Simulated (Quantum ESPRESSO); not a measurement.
# Collinear magnetic orders of EuO with Quantum ESPRESSO, part 2 of 3

A self-consistent run ends on one state, which hangs on the start. Several orders of EuO are started in Quantum ESPRESSO and their energies compared.

Quantum ESPRESSO 7.5; PBE with U = 6 eV on Eu f (atomic projectors); plane waves with SSSP 1.3 efficiency PBE potentials, no spin-orbit coupling.

So far, absolute magnetization (μB): step 2 (run 1, typed as ferro +) 7.21.

**3. Run 2, typed as antiferro q=(0,1/2,1/2) +−**

The cell is doubled to 4 atoms to hold this order. The wavevector q is in fractions of the reciprocal vectors of the crystal's primitive cell, as the cells of these inputs are built from it; moments change sign between cells as cos(2π q·R).

The input, pw.in:

```
&CONTROL
  calculation = 'scf'
  prefix = 'pwscf'
  outdir = './tmp'
  pseudo_dir = './pseudo'
  disk_io = 'nowf'
/
&SYSTEM
  ibrav = 0
  celldm(1) = 8
  nat = 4
  ntyp = 3
  ecutwfc = 55
  ecutrho = 440
  nbnd = 32
  occupations = 'smearing'
  smearing = 'fd'
  degauss = 0.00367493
  nspin = 2
  starting_magnetization(1) = 0.4118
  starting_magnetization(2) = -0.4118
  starting_magnetization(3) = 0
/
&ELECTRONS
  conv_thr = 8d-09
  electron_maxstep = 150
  mixing_beta = 0.3
/
ATOMIC_SPECIES
Eu1   151.9640 Eu.paw.z_17.atompaw.wentzcovitch.v1.2.upf
Eu2   151.9640 Eu.paw.z_17.atompaw.wentzcovitch.v1.2.upf
O      15.9990 O.pbe-n-kjpaw_psl.0.1.UPF
CELL_PARAMETERS alat
   0.0000000000000    0.6075351382789    0.6075351382789
   1.2150702765578    0.0000000000000    1.2150702765578
   1.2150702765578    0.6075351382789    0.6075351382789
ATOMIC_POSITIONS crystal
Eu1     0.0000000000    0.0000000000    0.0000000000
Eu2     0.0000000000    0.5000000000    0.0000000000
O       0.5000000000    0.0000000000    0.5000000000
O       0.5000000000    0.5000000000    0.5000000000
K_POINTS automatic
8 4 8 0 0 0
HUBBARD {atomic}
U Eu1-4f 6.0000
U Eu2-4f 6.0000
```

The run is started by

```sh
OMP_NUM_THREADS=1 mpirun -n 2 pw.x -nk 2 -in pw.in > pw.out
```

The log of the run:

```text
[banner, memory and clock lines left out]
Program PWSCF v.7.5 starts

     file Eu.paw.z_17.atompaw.wentzcovitch.v1.2.upf: wavefunction(s)  6S 0P 5D 0D 4F 0F renormalized
     file Eu.paw.z_17.atompaw.wentzcovitch.v1.2.upf: wavefunction(s)  6S 0P 5D 0D 4F 0F renormalized
     file O.pbe-n-kjpaw_psl.0.1.UPF: wavefunction(s)  2P renormalized
     Message from routine setup:
     using ibrav=0 with symmetry is DISCOURAGED, use correct ibrav instead

     bravais-lattice index     =            0
     lattice parameter (alat)  =       8.0000  a.u.
     unit-cell volume          =     459.2447 (a.u.)^3
     number of atoms/cell      =            4
     number of atomic types    =            3
     number of electrons       =        46.00
     number of Kohn-Sham states=           32
     kinetic-energy cutoff     =      55.0000  Ry
     charge density cutoff     =     440.0000  Ry
     scf convergence threshold =      8.0E-09
     mixing beta               =       0.3000
     number of iterations used =            8  plain     mixing
     Exchange-correlation= SLA  PW   PBX  PBC
                           (   1   4   3   4   0   0   0)
     Hubbard projectors: atomic
     Hubbard parameters of DFT+U (Dudarev formulation) in eV:
     U(Eu1-4f) =  6.0000
     U(Eu2-4f) =  6.0000

     Internal variables: lda_plus_u =T, lda_plus_u_kind = 0

     Internal variables: orbital_resolved =F, hub_pot_fix =F, apply_U = F

     celldm(1)=   8.000000  celldm(2)=   0.000000  celldm(3)=   0.000000
     celldm(4)=   0.000000  celldm(5)=   0.000000  celldm(6)=   0.000000

     crystal axes: (cart. coord. in units of alat)
               a(1) = (   0.000000   0.607535   0.607535 )
               a(2) = (   1.215070   0.000000   1.215070 )
               a(3) = (   1.215070   0.607535   0.607535 )

     reciprocal axes: (cart. coord. in units 2 pi/alat)
               b(1) = ( -0.822998  0.822998  0.822998 )
               b(2) = ( -0.000000 -0.822998  0.822998 )
               b(3) = (  0.822998  0.822998 -0.822998 )

     PseudoPot. # 1 for Eu read from file:
     Eu.paw.z_17.atompaw.wentzcovitch.v1.2.upf
     Pseudo is Projector augmented-wave + core cor, Zval = 17.0

     PseudoPot. # 2 for Eu read from file:
     Eu.paw.z_17.atompaw.wentzcovitch.v1.2.upf
     Pseudo is Projector augmented-wave + core cor, Zval = 17.0

     PseudoPot. # 3 for O  read from file:
     O.pbe-n-kjpaw_psl.0.1.UPF
     Pseudo is Projector augmented-wave + core cor, Zval =  6.0

     atomic species   valence    mass     pseudopotential
     Eu1              17.00   151.96400     Eu( 1.00)
     Eu2              17.00   151.96400     Eu( 1.00)
     O                 6.00    15.99900     O ( 1.00)

     Starting magnetic structure
     atomic species   magnetization
     Eu1             0.412
     Eu2            -0.412
     O               0.000

     16 Sym. Ops., with inversion, found

   Cartesian axes

     site n.     atom                  positions (alat units)
         1        Eu1    tau(   1) = (   0.0000000   0.0000000   0.0000000  )
         2        Eu2    tau(   2) = (   0.6075351   0.0000000   0.6075351  )
         3        O      tau(   3) = (   0.6075351   0.6075351   0.6075351  )
         4        O      tau(   4) = (   1.2150703   0.6075351   1.2150703  )

     number of k points=    39  Fermi-Dirac smearing, width (Ry)=  0.0037
                       cart. coord. in units 2pi/alat
        k(    1) = (   0.0000000   0.0000000   0.0000000), wk =   0.0039062
        k(    2) = (   0.1028747   0.1028747  -0.1028747), wk =   0.0312500
        k(    3) = (   0.2057494   0.2057494  -0.2057494), wk =   0.0312500
        k(    4) = (   0.3086241   0.3086241  -0.3086241), wk =   0.0312500
        k(    5) = (  -0.4114988  -0.4114988   0.4114988), wk =   0.0078125
        [... 34 further k-points ...]

     Dense  grid:    71657 G-vectors     FFT dimensions: (  45,  96,  80)

     Smooth grid:    25313 G-vectors     FFT dimensions: (  36,  72,  60)

     Generating pointlists ...
     new r_m :   0.2506 (alat units)  2.0049 (a.u.) for type    1
     new r_m :   0.2506 (alat units)  2.0049 (a.u.) for type    2
     new r_m :   0.2506 (alat units)  2.0049 (a.u.) for type    3

     Initial potential from superposition of free atoms

     starting charge      45.9906, renormalised to      46.0000

     STARTING HUBBARD OCCUPATIONS:

     =================== HUBBARD OCCUPATIONS ===================
     ------------------------ ATOM    1 ------------------------
     Tr[ns(  1)] (up, down, total) =   6.00000  0.00000  6.00000
     Atomic magnetic moment for atom   1 =   6.00000
     [... lines left out ...]
     ------------------------ ATOM    2 ------------------------
     Tr[ns(  2)] (up, down, total) =   0.00000  6.00000  6.00000
     Atomic magnetic moment for atom   2 =  -6.00000
     [... lines left out ...]
     Number of occupied Hubbard levels =   12.0000

     Atomic wfc used for Hubbard projectors are NOT orthogonalized

     Starting wfcs are   72 randomized atomic wfcs
     Checking if some PAW data can be deallocated...

     Self-consistent Calculation

     iteration #  1     ecut=    55.00 Ry     beta= 0.30
     Davidson diagonalization with overlap
     ethr =  1.00E-02,  avg # of iterations =  1.6

     =================== HUBBARD OCCUPATIONS ===================
     ------------------------ ATOM    1 ------------------------
     Tr[ns(  1)] (up, down, total) =   6.99649  0.02349  7.01997
     Atomic magnetic moment for atom   1 =   6.97300
     [... lines left out ...]
     ------------------------ ATOM    2 ------------------------
     Tr[ns(  2)] (up, down, total) =   0.02323  6.99513  7.01836
     Atomic magnetic moment for atom   2 =  -6.97189
     [... lines left out ...]
     Number of occupied Hubbard levels =   14.0383

     total energy              =   -1368.45600834 Ry
     estimated scf accuracy    <       1.58841619 Ry

     total magnetization       =     0.00 Bohr mag/cell
     absolute magnetization    =    14.16 Bohr mag/cell

     iteration #  2     ecut=    55.00 Ry     beta= 0.30
     Davidson diagonalization with overlap
     ethr =  3.45E-03,  avg # of iterations =  3.5

     total energy              =   -1368.73706744 Ry
     estimated scf accuracy    <       0.26172856 Ry

     total magnetization       =     0.00 Bohr mag/cell
     absolute magnetization    =    14.23 Bohr mag/cell

     [... further iterations left out ...]

     iteration # 11     ecut=    55.00 Ry     beta= 0.30
     Davidson diagonalization with overlap
     ethr =  1.45E-09,  avg # of iterations =  3.8

     total energy              =   -1368.84833476 Ry
     estimated scf accuracy    <       0.00000003 Ry

     total magnetization       =     0.00 Bohr mag/cell
     absolute magnetization    =    14.01 Bohr mag/cell

     iteration # 12     ecut=    55.00 Ry     beta= 0.30
     Davidson diagonalization with overlap
     ethr =  5.76E-11,  avg # of iterations =  6.4

     Magnetic moment per site  (integrated on atomic sphere of radius R)
     atom   1 (R=0.251)  charge= 13.8764  magn=  6.7114
     atom   2 (R=0.251)  charge= 13.8764  magn= -6.7114
     atom   3 (R=0.251)  charge=  6.4930  magn=  0.0315
     atom   4 (R=0.251)  charge=  6.4930  magn= -0.0315

     End of self-consistent calculation

     =================== HUBBARD OCCUPATIONS ===================
     ------------------------ ATOM    1 ------------------------
     Tr[ns(  1)] (up, down, total) =   6.91283  0.02297  6.93580
     Atomic magnetic moment for atom   1 =   6.88986
     [... lines left out ...]
     ------------------------ ATOM    2 ------------------------
     Tr[ns(  2)] (up, down, total) =   0.02297  6.91283  6.93580
     Atomic magnetic moment for atom   2 =  -6.88986
     [... lines left out ...]
     Number of occupied Hubbard levels =   13.8716

     [... lines left out ...]
     the Fermi energy is    13.3105 ev

!    total energy              =   -1368.84833480 Ry
     total all-electron energy =     -1586.542120 Ry
     estimated scf accuracy    <          7.7E-09 Ry
     smearing contrib. (-TS)   =      -0.00003053 Ry
     internal energy E=F+TS    =   -1368.84830427 Ry

     The total energy is F=E-TS. E is the sum of the following terms:
     one-electron contribution =    -134.25473087 Ry
     hartree contribution      =     108.18539086 Ry
     xc contribution           =     -57.98137672 Ry
     ewald contribution        =    -352.32235444 Ry
     Hubbard energy            =       0.04801138 Ry
     one-center paw contrib.   =    -932.52324448 Ry

     total magnetization       =     0.00 Bohr mag/cell
     absolute magnetization    =    14.01 Bohr mag/cell

     convergence has been achieved in  12 iterations
```

Elapsed: 2.1 min, on 2 MPI ranks of AMD EPYC 9R45, shared host; peak memory 1.1 GiB; 4.3 min of CPU time.

Spin moment in the atom's sphere by atom:

| atom | spin moment in the atom's sphere (μB) |
| --- | --- |
| Eu1 | 6.71 |
| Eu2 | -6.71 |
| O3 | 0.03 |
| O4 | -0.03 |

This step gave:

```yaml
smearing_term_ts: 4.15e-4 eV
magnetization: 0 μB
absolute_magnetization: 14.01 μB
final_state: antiferromagnetic
```

Spin density in the ac plane of the conventional cell at fractional y = 0.000, with atoms of Eu and O within 0.2 Å of it.

Values in e/Å³, 14 rows by 14 columns, each cell a mean:
```
 6.4  3.2  0.5  0.0  0.0  0.0  0.0  0.1  0.0  0.0  0.0  0.2  1.7  5.3
 2.1  0.9  0.1  0.0  0.0  0.0  0.0  0.0  0.0  0.0  0.0  0.1  0.5  1.7
 0.2  0.1  0.0  0.0  0.0  0.0  0.0  0.0  0.0  0.0  0.0  0.0  0.1  0.2
 0.0  0.0  0.0  0.0  0.0  0.0  0.0  0.0  0.0  0.0  0.0  0.0  0.0  0.0
 0.0  0.0  0.0  0.0  0.0 -0.1 -0.5 -0.7 -0.3 -0.1  0.0  0.0  0.0  0.0
 0.0  0.0  0.0  0.0 -0.1 -0.9 -3.2 -4.0 -1.9 -0.3  0.0  0.0  0.0  0.0
 0.0  0.0  0.0  0.0 -0.2 -2.1 -6.4 -7.8 -4.0 -0.7  0.0  0.0  0.0  0.0
-0.1  0.0  0.0  0.0 -0.2 -1.7 -5.3 -6.4 -3.2 -0.5  0.0  0.0  0.0  0.0
 0.0  0.0  0.0  0.0 -0.1 -0.5 -1.7 -2.1 -0.9 -0.1  0.0  0.0  0.0  0.0
 0.0  0.0  0.0  0.0  0.0 -0.1 -0.2 -0.2 -0.1  0.0  0.0  0.0  0.0  0.0
 0.0  0.0  0.0  0.0  0.0  0.0  0.0  0.0  0.0  0.0  0.0  0.0  0.0  0.0
 0.7  0.3  0.1  0.0  0.0  0.0  0.0  0.0  0.0  0.0  0.0  0.0  0.1  0.5
 4.0  1.9  0.3  0.0  0.0  0.0  0.0  0.0  0.0  0.0  0.0  0.1  0.9  3.2
 7.8  4.0  0.7  0.0  0.0  0.0  0.0  0.0  0.0  0.0  0.0  0.2  2.1  6.4
```
Columns run along a (5.1 Å), rows up along c (5.1 Å), edges of the conventional cell, whose origin can differ from the input's. Atoms in or near the plane, at fractional coordinates: Eu at (0.00, 0.00), Eu at (0.50, 0.50), O at (0.50, 0.00), O at (0.00, 0.50).

Valence density in the ac plane of the conventional cell at fractional y = 0.000, with atoms of Eu and O within 0.2 Å of it. It is the smooth field of the valence electrons, not physical close to the nuclei.

Ten even steps from '_' (0 e/Å³) to '@' (10 e/Å³), each cell a mean:
```
%%++..____..==++::______--##
--::________....________..--
____________________________
____________________________
____________....____________
--..______::++**--________::
++--______--%%@@**..____..++
++::______--##%%++..____..==
..________..----::________..
____________________________
____________________________
..________________________..
**--________::--..______::++
@@**..____..++++--______--%%
```
Columns run along a (5.1 Å), rows up along c (5.1 Å), edges of the conventional cell, whose origin can differ from the input's. Atoms in or near the plane, at fractional coordinates: Eu at (0.00, 0.00), Eu at (0.50, 0.50), O at (0.50, 0.00), O at (0.00, 0.50).

**4. Run 3, typed as antiferro q=(0,0,1/2) +−**

The cell is doubled to 4 atoms to hold this order.

pw.in, as its differences from that of step 3:

```diff
@@ -34,11 +34,11 @@
    0.0000000000000    0.6075351382789    0.6075351382789
-   1.2150702765578    0.0000000000000    1.2150702765578
-   1.2150702765578    0.6075351382789    0.6075351382789
+   0.6075351382789    0.0000000000000    0.6075351382789
+   1.2150702765578    1.2150702765578    0.0000000000000
 ATOMIC_POSITIONS crystal
 Eu1     0.0000000000    0.0000000000    0.0000000000
-Eu2     0.0000000000    0.5000000000    0.0000000000
-O       0.5000000000    0.0000000000    0.5000000000
-O       0.5000000000    0.5000000000    0.5000000000
+Eu2     0.0000000000    0.0000000000    0.5000000000
+O       0.5000000000    0.5000000000    0.2500000000
+O       0.5000000000    0.5000000000    0.7500000000
 K_POINTS automatic
-8 4 8 0 0 0
+8 8 4 0 0 0
 HUBBARD {atomic}
```

The log of the run:

```text
     [... lines left out ...]
Program PWSCF v.7.5 starts
     [... lines left out ...]
     number of atoms/cell      =            4
     [... lines left out ...]
     number of electrons       =        46.00
     number of Kohn-Sham states=           32
     kinetic-energy cutoff     =      55.0000  Ry
     charge density cutoff     =     440.0000  Ry
     scf convergence threshold =      8.0E-09
     [... lines left out ...]
     12 Sym. Ops., with inversion, found
     [... lines left out ...]
     number of k points=    35  Fermi-Dirac smearing, width (Ry)=  0.0037
     [... lines left out ...]
     iteration # 13     ecut=    55.00 Ry     beta= 0.30
     [... lines left out ...]
     Magnetic moment per site  (integrated on atomic sphere of radius R)
     atom   1 (R=0.251)  charge= 13.8769  magn=  6.7166
     atom   2 (R=0.251)  charge= 13.8769  magn= -6.7166
     atom   3 (R=0.251)  charge=  6.4931  magn=  0.0000
     atom   4 (R=0.251)  charge=  6.4931  magn=  0.0000
     [... lines left out ...]
     Tr[ns(  1)] (up, down, total) =   6.91372  0.02271  6.93642
     [... lines left out ...]
     Tr[ns(  2)] (up, down, total) =   0.02271  6.91372  6.93642
     [... lines left out ...]
     the Fermi energy is    13.2537 ev
!    total energy              =   -1368.84842387 Ry
     [... lines left out ...]
     estimated scf accuracy    <          3.3E-09 Ry
     smearing contrib. (-TS)   =      -0.00001219 Ry
     [... lines left out ...]
     total magnetization       =     0.00 Bohr mag/cell
     absolute magnetization    =    14.03 Bohr mag/cell
     convergence has been achieved in  13 iterations
```

The job ended after 1.7 min (2 MPI ranks; peak memory 1.1 GiB).

Spin moment in the atom's sphere by atom:

| atom | spin moment in the atom's sphere (μB) |
| --- | --- |
| Eu1 | 6.72 |
| Eu2 | -6.72 |
| O3 | 0.00 |
| O4 | 0.00 |

Numbers from this step:

```yaml
smearing_term_ts: 1.66e-4 eV
magnetization: 0 μB
absolute_magnetization: 14.03 μB
final_state: antiferromagnetic
```

**5. Run 4 (no spin polarisation)**

The input, pw.in:

```
&CONTROL
  calculation = 'scf'
  prefix = 'pwscf'
  outdir = './tmp'
  pseudo_dir = './pseudo'
  disk_io = 'nowf'
/
&SYSTEM
  ibrav = 0
  celldm(1) = 8
  nat = 2
  ntyp = 2
  ecutwfc = 55
  ecutrho = 440
  nbnd = 18
  occupations = 'smearing'
  smearing = 'fd'
  degauss = 0.00367493
/
&ELECTRONS
  conv_thr = 4d-09
  electron_maxstep = 150
  mixing_beta = 0.3
/
ATOMIC_SPECIES
Eu    151.9640 Eu.paw.z_17.atompaw.wentzcovitch.v1.2.upf
O      15.9990 O.pbe-n-kjpaw_psl.0.1.UPF
CELL_PARAMETERS alat
   0.0000000000000    0.6075351382789    0.6075351382789
   0.6075351382789    0.0000000000000    0.6075351382789
   0.6075351382789    0.6075351382789    0.0000000000000
ATOMIC_POSITIONS crystal
Eu      0.0000000000    0.0000000000    0.0000000000
O       0.5000000000    0.5000000000    0.5000000000
K_POINTS automatic
8 8 8 0 0 0
HUBBARD {atomic}
U Eu-4f 6.0000
```

The log of the run:

```text
     [... lines left out ...]
Program PWSCF v.7.5 starts
     [... lines left out ...]
     number of atoms/cell      =            2
     [... lines left out ...]
     number of electrons       =        23.00
     number of Kohn-Sham states=           18
     kinetic-energy cutoff     =      55.0000  Ry
     charge density cutoff     =     440.0000  Ry
     scf convergence threshold =      4.0E-09
     [... lines left out ...]
     48 Sym. Ops., with inversion, found
     [... lines left out ...]
     number of k points=    29  Fermi-Dirac smearing, width (Ry)=  0.0037
     [... lines left out ...]
     iteration # 71     ecut=    55.00 Ry     beta= 0.30
     [... lines left out ...]
     Tr[ns(  1)] =   6.26525
     [... lines left out ...]
     the Fermi energy is    14.9286 ev
!    total energy              =    -683.84179013 Ry
     [... lines left out ...]
     estimated scf accuracy    <          5.4E-10 Ry
     smearing contrib. (-TS)   =      -0.00128165 Ry
     [... lines left out ...]
     convergence has been achieved in  71 iterations
```

Wall time 76 s (2 MPI ranks); peak memory 0.5 GiB; 2.5 min of CPU time.

Numbers from this step:

```
smearing term TS : 0.01744 eV
final state      : non-magnetic (no spin polarisation)
```

**6. The states side by side**

An order is kept where moments of 0.15 μB or more survive with the typed signs; meshes match where a doubled cell samples the same k points as the first cell.

Orders:

| start | final state | typed order kept | energy over the lowest (meV a seeded atom) | largest site moment (μB) | net moment (μB a cell of the first run) | mesh matched | CPU time (s) |
| --- | --- | --- | --- | --- | --- | --- | --- |
| ferro + | ferromagnetic | yes | 0 | 6.727 | 7 | yes | 57.39 |
| antiferro q=(0,1/2,1/2) +- | antiferromagnetic | yes | 30.42 | 6.711 | 0 | yes | 256.2 |
| antiferro q=(0,0,1/2) +- | antiferromagnetic | yes | 29.82 | 6.717 | 0 | yes | 209.1 |
| no spin polarisation | non-magnetic | - | 7954 | 0 | 0 | yes | 150.4 |

**7. Couplings from the energies**

E = −Σ J e·e over ordered pairs of unit vectors, so each pair counts twice. As many shells are taken as there are differences of energy, so the couplings are solved for and no residual tests the model; further shells are folded in, and shells whose pairs keep their relative signs in all orders cancel and are not probed. Couplings from the energies:

| pair | distance (Å) | neighbours an atom | J (meV) |
| --- | --- | --- | --- |
| Eu-Eu | 3.637 | 12 | 1.902 |
| Eu-Eu | 5.144 | 6 | 0.5833 |

[end of part 2 of 3]

[Logs and program files are shortened in this print: banners, set-up blocks, solver, clock and traceback lines can be left out without a mark of their own.]

[Logs are printed without paths, hosts, clocks, repeated set-up lines and the standing remarks that a program may print on its own settings, such as how far it seeks lower states.]

[Hosts, paths, dates, database ids (printed as entryN), source tags and the programs' standing remarks are cut or masked in the printed files.]

[Where a cell is said to come from a database of computed structures, the database is the Materials Project.]
